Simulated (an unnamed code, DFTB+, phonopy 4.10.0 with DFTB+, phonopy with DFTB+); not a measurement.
# GeCl2 (P-6m2): a ladder of cost for phonons, part 2 of 3

Wanted: phonons of GeCl2 (P-6m2) from tight binding beside DFT.

unnamed code; DFT PBEsol, scalar-relativistic, plane waves, PAW (first level; the others are named where they enter).

So far, highest frequency (cm⁻¹): step 6 (reference phonons by linear response) 285.

The structure was built from a prototype and need not be the compound's stable phase.

## Step 9: From forces to phonons, DFTB+ GFN1-xTB

Forces over shifts give the constants, symmetry fills in the rest, and the drift of the forces is removed so that the acoustic modes vanish at Γ. Only wavevectors that fit the supercell are exact.

Input file phonons.py:

```python
import numpy as np
import phonopy

ph = phonopy.load('phonopy_disp.yaml', produce_fc=False, is_nac=False)
f = np.load('forces.npy')
ph.forces = f - f.mean(axis=1, keepdims=True)
ph.produce_force_constants()
ph.symmetrize_force_constants()
ph.run_mesh([3, 3, 2], is_gamma_center=True)
m = ph.get_mesh_dict()
for q, w, x in zip(m['qpoints'], m['weights'], m['frequencies']):
    print('q', np.round(q, 4), 'weight', w, 'THz', np.round(x, 3))
ph.run_mesh([15, 15, 15], is_gamma_center=True)
ph.run_thermal_properties(temperatures=[100, 300], cutoff_frequency=0.05)
for t, F, S, C in zip(*ph.thermal_properties.thermal_properties):
    print(f'T {t:.0f} K  F {F:.3f} kJ/mol  S {S:.3f} J/K/mol  Cv {C:.3f} J/K/mol')
```

Launch:

```bash
python phonons.py
```

Worked out from the results:

```
share of modes beyond 3i cm⁻¹ on the dense interpolated mesh       : 0.2614
lowest frequency on the path                                       : -217.4 cm⁻¹
highest optical zone-centre mode (no LO-TO term)                   : 256.5 cm⁻¹
lowest optical zone-centre mode                                    : -107.0 cm⁻¹
lowest mode on the q mesh (acoustic ones at the zone centre apart) : -217.4 cm⁻¹
```

No LO-TO term; unit eigenvectors of the mass-weighted matrix. The modes at Γ (shares of kinetic energy by element, %) (negative means imaginary):

| mode | frequency (cm⁻¹) | Ge % | Cl % |
| --- | --- | --- | --- |
| 1 | -107.0 | 49 | 51 |
| 2 | -107.0 | 49 | 51 |
| 3 | 0.0 | 51 | 49 |
| 4 | 0.0 | 51 | 49 |
| 5 | 0.0 | 51 | 49 |
| 6 | 82.3 | 49 | 51 |
| 7 | 146.9 | 0 | 100 |
| 8 | 146.9 | 0 | 100 |
| 9 | 256.5 | 0 | 100 |

Displacements in mode 2 (-107.0 cm⁻¹), the largest set to 1:
```
Ge1  0.98 -0.56  0.00
Cl2 -1.00  0.57  0.00
Cl3 -1.00  0.57  0.00
```

Displacements in mode 9 (256.5 cm⁻¹), the largest set to 1:
```
Ge1  0.00  0.00  0.00
Cl2  0.00  0.00  1.00
Cl3  0.00  0.00 -1.00
```

Frequencies (cm⁻¹) at each irreducible wavevector; negative means imaginary. Frequencies by wavevector:

| q (fractions) | star | mode 1 | mode 2 | mode 3 | mode 4 | mode 5 | mode 6 | mode 7 | mode 8 | mode 9 |
| --- | --- | --- | --- | --- | --- | --- | --- | --- | --- | --- |
| 0 0 0 | 1 | -107 | -107 | 0 | 0 | 0 | 82.26 | 146.9 | 146.9 | 256.5 |
| 0.3333 0 0 | 6 | -189.7 | -139.8 | 45.4 | 46.22 | 68.55 | 134.1 | 154.2 | 203.5 | 226.6 |
| 0.3333 0.3333 0 | 2 | -217.4 | -156.1 | 54.94 | 68.76 | 80.84 | 93.67 | 170.9 | 205.9 | 207.1 |
| 0 0 -0.5 | 1 | -106.9 | -106.9 | -15.64 | 2.57 | 2.57 | 146.8 | 146.8 | 226.6 | 256.5 |
| 0.3333 0 -0.5 | 6 | -184.2 | -139.7 | 45.98 | 48 | 60.67 | 104 | 154.2 | 212.5 | 225.3 |
| 0.3333 0.3333 -0.5 | 2 | -217.4 | -156.3 | 58.15 | 67.32 | 81.77 | 93.45 | 171.3 | 206.4 | 207 |

Phonopy, no LO-TO term. Phonon branches along the path, in cm⁻¹:

| point | branch 1 | branch 2 | branch 3 | branch 4 | branch 5 | branch 6 | branch 7 | branch 8 | branch 9 |
| --- | --- | --- | --- | --- | --- | --- | --- | --- | --- |
| Γ | -107 | -107 | 0 | 0 | 0 | 82 | 147 | 147 | 256 |
| halfway | -165 | -122 | 28 | 29 | 44 | 120 | 152 | 200 | 231 |
| M | -207 | -161 | 59 | 64 | 97 | 113 | 157 | 201 | 232 |
| halfway | -212 | -156 | 53 | 58 | 94 | 104 | 165 | 204 | 220 |
| K | -217 | -156 | 55 | 69 | 81 | 94 | 171 | 206 | 207 |
| halfway | -179 | -123 | -19 | 34 | 59 | 132 | 154 | 204 | 224 |
| Γ | -107 | -107 | 0 | 0 | 0 | 82 | 147 | 147 | 256 |
| halfway | -107 | -107 | -20 | 2 | 2 | 147 | 147 | 160 | 264 |
| A | -107 | -107 | -16 | 3 | 3 | 147 | 147 | 227 | 256 |
| halfway | -143 | -124 | 30 | 35 | 38 | 88 | 151 | 223 | 231 |
| L | -209 | -156 | 58 | 61 | 75 | 99 | 157 | 198 | 227 |
| halfway | -213 | -155 | 57 | 58 | 86 | 92 | 165 | 203 | 217 |
| H | -217 | -156 | 58 | 67 | 82 | 94 | 171 | 206 | 207 |
| halfway | -167 | -128 | -27 | 43 | 63 | 100 | 154 | 220 | 225 |
| A | -107 | -107 | -16 | 3 | 3 | 147 | 147 | 227 | 256 |
| jump to L | -209 | -156 | 58 | 61 | 75 | 99 | 157 | 198 | 227 |
| halfway | -208 | -158 | 58 | 63 | 90 | 104 | 157 | 200 | 230 |
| M | -207 | -161 | 59 | 64 | 97 | 113 | 157 | 201 | 232 |
| jump to H | -217 | -156 | 58 | 67 | 82 | 94 | 171 | 206 | 207 |
| halfway | -217 | -156 | 57 | 68 | 81 | 94 | 171 | 206 | 207 |
| K | -217 | -156 | 55 | 69 | 81 | 94 | 171 | 206 | 207 |

The phonon density of states has structure finer than the step of the table below, so its rows give means over 20 cm⁻¹, whole bins alone (the curve runs from -227 to 282 cm⁻¹). Peaks (cm⁻¹: height): Cl -207.9: 0.0150, -153.4: 0.0273, 54.7: 0.0341, 93.1: 0.0178, 157.1: 0.0526, 205.2: 0.0693, 224.4: 0.0488; Ge -207.9: 0.0150, -153.4: 0.0131, -19.0: 0.00885, 54.7: 0.0458, 83.5: 0.0206.

Phonopy on the run's constants, 17x17x7 mesh, Gaussian sigma 3.6 cm-1. The phonon density of states by wavenumber; means over each step; values in 1/cm⁻¹/cell:

| wavenumber (cm⁻¹) | Cl | Ge |
| --- | --- | --- |
| -200 | 0.00946 | 0.00918 |
| -180 | 0.00372 | 0.00301 |
| -160 | 0.0139 | 0.00702 |
| -140 | 0.0131 | 0.00607 |
| -120 | 0.00926 | 0.00465 |
| -100 | 0.00399 | 0.00283 |
| -80 | 0.00135 | 0.00111 |
| -60 | 7.2e-4 | 9.2e-4 |
| -40 | 0.00119 | 0.00188 |
| -20 | 0.00437 | 0.00695 |
| 0 | 0.00287 | 0.00462 |
| 20 | 0.00675 | 0.0106 |
| 40 | 0.0140 | 0.0220 |
| 60 | 0.0213 | 0.0284 |
| 80 | 0.0126 | 0.0150 |
| 100 | 0.0164 | 0.0111 |
| 120 | 0.0104 | 0.00583 |
| 140 | 0.0110 | 9.0e-4 |
| 160 | 0.0392 | 6.1e-5 |
| 180 | 0.00404 | 1.9e-4 |
| 200 | 0.0359 | 9.2e-4 |
| 220 | 0.0441 | 0.00130 |
| 240 | 0.0119 | 2.4e-4 |
| 260 | 0.00326 | 1.2e-4 |

The thermal lines of the log leave the imaginary modes out and are not taken as results.

The highest mode goes from 285 cm⁻¹ in the first level to 264 cm⁻¹ in the same cell, which was relaxed with PBEsol and not with GFN1-xTB.

## Step 10: The two compared: unnamed-code PBEsol and DFTB+ GFN1-xTB

Modes are matched by rank at each shared wavevector, so modes of unlike symmetry can be paired where their order differs.

Numbers from this step:

| Item | Value |
| --- | --- |
| root-mean-square difference | 74.72 cm⁻¹ |
| largest difference | 189.3 cm⁻¹ |

The 12 of 51 modes that differ most. Frequencies side by side:

| q (reciprocal lattice) | mode | unnamed-code PBEsol (cm⁻¹) | DFTB+ GFN1-xTB (cm⁻¹) |
| --- | --- | --- | --- |
| 0 0 0 | 4 | 82.32 | -107 |
| 0 0 0 | 5 | 82.32 | -107 |
| 0 0 -0.5 | 1 | -2.59 | -106.9 |
| 0 0 -0.5 | 2 | -2.59 | -106.9 |
| 0 0.3333 0 | 1 | -43.62 | -189.7 |
| 0 0.3333 0 | 2 | 12.6 | -139.8 |
| 0 0.3333 -0.5 | 1 | -44.24 | -184.2 |
| 0 0.3333 -0.5 | 2 | 18.95 | -139.7 |
| 0.3333 0.3333 0 | 1 | -116.6 | -217.4 |
| 0.3333 0.3333 0 | 2 | -40.35 | -156.1 |
| 0.3333 0.3333 -0.5 | 1 | -116.3 | -217.4 |
| 0.3333 0.3333 -0.5 | 2 | -42.99 | -156.3 |

Differences on the mesh leave out the acoustic modes at Γ and count each listed wavevector once.

The largest difference on the solved modes is 189.3 cm⁻¹, 66 % of the first level's highest frequency, between 82 and 107i cm⁻¹ as paired by rank.

## Step 11: Relaxing the cell, DFTB+ GFN1-xTB

A level has its own equilibrium cell, which is sought here; levels that aren't relaxed below take the first one's cell. 

Input file relax.py:

```python
import os
import numpy as np
from ase.io import read, write
from ase.units import Rydberg
from ase.calculators.dftb import Dftb
from ase.constraints import FixSymmetry
from ase.optimize import BFGS
from ase.filters import FrechetCellFilter

def calculator(label):
    return Dftb(label=label, directory=label, kpts={'size': (6, 6, 4), 'gamma': True}, Hamiltonian_='xTB', Hamiltonian_Method='GFN1-xTB', Hamiltonian_SCCTolerance=1e-8, Hamiltonian_MaxSCCIterations=200, Hamiltonian_Filling='Fermi { Temperature [K] = 300 }', Hamiltonian_Mixer='Broyden { MixingParameter = 0.1 }')

atoms = read('POSCAR')
atoms.set_constraint(FixSymmetry(atoms))
atoms.calc = calculator('relax')
opt = BFGS(FrechetCellFilter(atoms), trajectory='relax.traj')
if not opt.run(fmax=0.002, steps=60):
    raise RuntimeError('relaxation not converged')
print('cell', atoms.cell.cellpar().round(4), 'volume per atom', round(atoms.get_volume() / len(atoms), 4))
atoms.set_constraint()
if not os.environ.get('OMPI_COMM_WORLD_RANK', '0').strip('0'):
    write('POSCAR_relaxed', atoms, format='vasp', direct=True, parallel=False)
```

Input file POSCAR:

```
Ge Cl
 1.0000000000000000
     3.7024191431519027    0.0000000000000000    0.0000000000000000
    -1.8512095715759513    3.2063890334273615    0.0000000000000000
     0.0000000000000000    0.0000000000000000    7.3641415332314724
 Ge  Cl 
   1   2
Direct
  0.0000000000000000 -0.0000000000000000 -0.0000000000000000
  0.3333333333333333  0.6666666666666666  0.2215512605207726
  0.3333333333333333  0.6666666666666666  0.7784487394792274
```

Launch:

```bash
OMP_NUM_THREADS=2 python relax.py
```

Step by step:

| step | energy less that of the first step (eV) | largest force (eV/Å) | volume (Å³) |
| --- | --- | --- | --- |
| 1 | 0.0000 | 0.0539 | 87.42 |
| 2 | -0.0004 | 0.0553 | 87.38 |
| 3 | -0.0343 | 0.1995 | 83.45 |
| 4 | -0.1153 | 0.6131 | 79.69 |
| 5 | 0.2026 | 0.7380 | 75.73 |
| 6 | -0.1341 | 0.5700 | 79.10 |
| 7 | -0.1465 | 0.4864 | 78.65 |
| 8 | -0.1463 | 0.0646 | 77.37 |
| 9 | -0.1642 | 0.2309 | 77.90 |
| 10 | -0.1741 | 0.2094 | 77.72 |
| 11 | -0.1967 | 0.0466 | 76.47 |
| 12 | -0.1984 | 0.0882 | 76.07 |
| 13 | -0.2002 | 0.0961 | 75.46 |
| 14 | -0.2008 | 0.0547 | 75.17 |
| 15 | -0.2009 | 0.0167 | 75.14 |
| 16 | -0.2009 | 0.0014 | 75.17 |
| 17 | -0.2009 | 0.0002 | 75.18 |

| cell as run | before | after | change |
| --- | --- | --- | --- |
| a (Å) | 3.702 | 3.662 | -1.1 % |
| b (Å) | 3.702 | 3.662 | -1.1 % |
| c (Å) | 7.364 | 6.473 | -12.1 % |
| volume (Å³/atom) | 29.14 | 25.06 | -14.0 % |

The atoms that moved most (Å, as changes of fractional coordinates times the final cell):

| atom | dx | dy | dz | length |
| --- | --- | --- | --- | --- |
| Cl2 | 0.000 | 0.000 | 0.218 | 0.218 |
| Cl3 | 0.000 | 0.000 | -0.218 | 0.218 |

Final coordinates:

```xyz
3
Lattice="3.6621 0.0000 0.0000 -1.8311 3.1715 0.0000 0.0000 0.0000 6.4733" Properties=species:S:1:pos:R:3 pbc="T T T"
Ge    0.0000    0.0000    0.0000
Cl    0.0000    2.1143    1.6523
Cl    0.0000    2.1143    4.8210
```

Numbers from this step:

| Quantity | Value |
| --- | --- |
| volume per atom | 25.06 Å³ |

Its volume is 14.0 % below that of the first level.

## Step 12: Displaced cells, DFTB+ GFN1-xTB (own cell)

Input file forces.py:

```python
import os
import numpy as np
from ase.io import read, write
from ase.units import Rydberg
from ase.calculators.dftb import Dftb
from glob import glob

def calculator(label):
    return Dftb(label=label, directory=label, kpts={'size': (2, 2, 2), 'gamma': True}, Hamiltonian_='xTB', Hamiltonian_Method='GFN1-xTB', Hamiltonian_SCCTolerance=1e-8, Hamiltonian_MaxSCCIterations=200, Hamiltonian_Filling='Fermi { Temperature [K] = 300 }', Hamiltonian_Mixer='Broyden { MixingParameter = 0.1 }')

forces = []
for name in sorted(glob('POSCAR-*')):
    atoms = read(name, format='vasp')
    atoms.calc = calculator(name.replace('POSCAR', 'disp'))
    forces.append(atoms.get_forces())
    print(name, 'energy', round(atoms.get_potential_energy(), 6), 'eV  largest force', round(float(abs(forces[-1]).max()), 5), 'eV/A', flush=True)
np.save('forces.npy', np.array(forces))
```

Input file POSCAR:

```
Ge Cl
 1.0000000000000000
     3.6621146643356726    0.0000000000000000    0.0000000000000000
    -1.8310573071678364    3.1714843453199726    0.0000000000000000
     0.0000000000000000    0.0000000000000000    6.4733036000000004
 Ge  Cl 
   1   2
Direct
  0.0000000000000000  0.0000000000000000  0.0000000000000000
  0.3333333333333333  0.6666666666666666  0.2552544000000000
  0.3333333333333333  0.6666666666666666  0.7447456000000000
```

Input file displace.py:

```python
import phonopy
from phonopy.interface.calculator import read_crystal_structure, write_supercells_with_displacements
cell, info = read_crystal_structure('POSCAR', interface_mode='vasp')
ph = phonopy.Phonopy(cell, supercell_matrix=[3, 3, 2], primitive_matrix='P')
ph.generate_displacements(distance=0.02)
write_supercells_with_displacements('vasp', ph.supercell, ph.supercells_with_displacements)
ph.save('phonopy_disp.yaml')
print(len(ph.supercells_with_displacements), 'displaced supercells of', len(ph.supercell), 'atoms')
```

Launch:

```bash
python displace.py
OMP_NUM_THREADS=2 python forces.py
```

The largest force components lie between 0.022 and 0.13 eV/Å.

## Step 13: From forces to phonons, DFTB+ GFN1-xTB (own cell)

phonons.py is that of step 9.

Launch:

```bash
python phonons.py
```

Worked out from the results:

| Quantity | Value |
| --- | --- |
| share of modes beyond 3i cm⁻¹ on the dense interpolated mesh | 0.2143 |
| lowest frequency on the path | -193.3 cm⁻¹ |
| highest optical zone-centre mode (no LO-TO term) | 347.3 cm⁻¹ |
| lowest optical zone-centre mode | -69.86 cm⁻¹ |
| lowest mode on the q mesh (acoustic ones at the zone centre apart) | -193.3 cm⁻¹ |

No LO-TO term; unit eigenvectors of the mass-weighted matrix. Modes at Γ, with each element's share of the kinetic energy (negative means imaginary):

| mode | frequency (cm⁻¹) | Ge % | Cl % |
| --- | --- | --- | --- |
| 1 | -69.9 | 49 | 51 |
| 2 | -69.9 | 49 | 51 |
| 3 | 0.0 | 51 | 49 |
| 4 | 0.0 | 51 | 49 |
| 5 | 0.0 | 51 | 49 |
| 6 | 178.8 | 49 | 51 |
| 7 | 198.6 | 0 | 100 |
| 8 | 198.6 | 0 | 100 |
| 9 | 347.3 | 0 | 100 |

Displacements in mode 1 (-69.9 cm⁻¹), the largest set to 1:
```
Ge1  0.98 -0.63  0.00
Cl2 -1.00  0.65  0.00
Cl3 -1.00  0.65  0.00
```

Displacements in mode 9 (347.3 cm⁻¹), the largest set to 1:
```
Ge1  0.00  0.00  0.00
Cl2  0.00  0.00  1.00
Cl3  0.00  0.00 -1.00
```

Frequencies (cm⁻¹) at each irreducible wavevector; negative means imaginary. Frequencies by wavevector:

| q (fractions) | star | mode 1 | mode 2 | mode 3 | mode 4 | mode 5 | mode 6 | mode 7 | mode 8 | mode 9 |
| --- | --- | --- | --- | --- | --- | --- | --- | --- | --- | --- |
| 0 0 0 | 1 | -69.86 | -69.86 | 0 | 0 | 0 | 178.8 | 198.6 | 198.6 | 347.3 |
| 0.3333 0 0 | 6 | -157.9 | -95.85 | 59.21 | 104.3 | 124.7 | 193.2 | 208.2 | 252.5 | 283.8 |
| 0.3333 0.3333 0 | 2 | -193.3 | -94.04 | 98.81 | 100.2 | 132.8 | 187.3 | 210.1 | 244.5 | 272.6 |
| 0 0 -0.5 | 1 | -65.67 | -65.67 | 110.7 | 110.7 | 163.5 | 163.5 | 196.7 | 278.7 | 296.6 |
| 0.3333 0 -0.5 | 6 | -120.5 | -96.86 | 73.68 | 93.33 | 130.1 | 136.2 | 179.1 | 275.1 | 294.2 |
| 0.3333 0.3333 -0.5 | 2 | -150.3 | -129.1 | 84.84 | 88.28 | 113.2 | 176.7 | 209.8 | 225.5 | 288.1 |

Phonopy, no LO-TO term. The phonon branches at the labelled points (cm⁻¹):

| point | branch 1 | branch 2 | branch 3 | branch 4 | branch 5 | branch 6 | branch 7 | branch 8 | branch 9 |
| --- | --- | --- | --- | --- | --- | --- | --- | --- | --- |
| Γ | -70 | -70 | 0 | 0 | 0 | 179 | 199 | 199 | 347 |
| halfway | -112 | -76 | 43 | 80 | 113 | 179 | 195 | 242 | 303 |
| M | -189 | -118 | 71 | 127 | 128 | 192 | 204 | 264 | 282 |
| halfway | -191 | -103 | 78 | 116 | 131 | 190 | 206 | 265 | 268 |
| K | -193 | -94 | 99 | 100 | 133 | 187 | 210 | 244 | 273 |
| halfway | -136 | -68 | 39 | 91 | 120 | 193 | 195 | 248 | 290 |
| Γ | -70 | -70 | 0 | 0 | 0 | 179 | 199 | 199 | 347 |
| halfway | -66 | -66 | 66 | 66 | 138 | 186 | 186 | 217 | 335 |
| A | -66 | -66 | 111 | 111 | 164 | 164 | 197 | 279 | 297 |
| halfway | -81 | -78 | 59 | 95 | 112 | 152 | 174 | 288 | 298 |
| L | -135 | -118 | 94 | 96 | 131 | 150 | 184 | 254 | 282 |
| halfway | -144 | -122 | 83 | 97 | 119 | 160 | 200 | 243 | 286 |
| H | -150 | -129 | 85 | 88 | 113 | 177 | 210 | 226 | 288 |
| halfway | -110 | -85 | 63 | 91 | 121 | 142 | 181 | 282 | 299 |
| A | -66 | -66 | 111 | 111 | 164 | 164 | 197 | 279 | 297 |
| jump to L | -135 | -118 | 94 | 96 | 131 | 150 | 184 | 254 | 282 |
| halfway | -167 | -118 | 83 | 112 | 128 | 181 | 189 | 267 | 276 |
| M | -189 | -118 | 71 | 127 | 128 | 192 | 204 | 264 | 282 |
| jump to H | -150 | -129 | 85 | 88 | 113 | 177 | 210 | 226 | 288 |
| halfway | -174 | -113 | 92 | 93 | 123 | 192 | 200 | 236 | 282 |
| K | -193 | -94 | 99 | 100 | 133 | 187 | 210 | 244 | 273 |

(Continued in part 3 of 3.)

[Host names and launcher messages were left out of these logs when they were recorded.]

[Logs are printed without paths, hosts, clocks, repeated set-up lines and the standing remarks that a program may print on its own settings, such as how far it seeks lower states.]

[Hosts, paths, dates, database ids (printed as entryN), source tags and the programs' standing remarks are cut or masked in the printed files.]
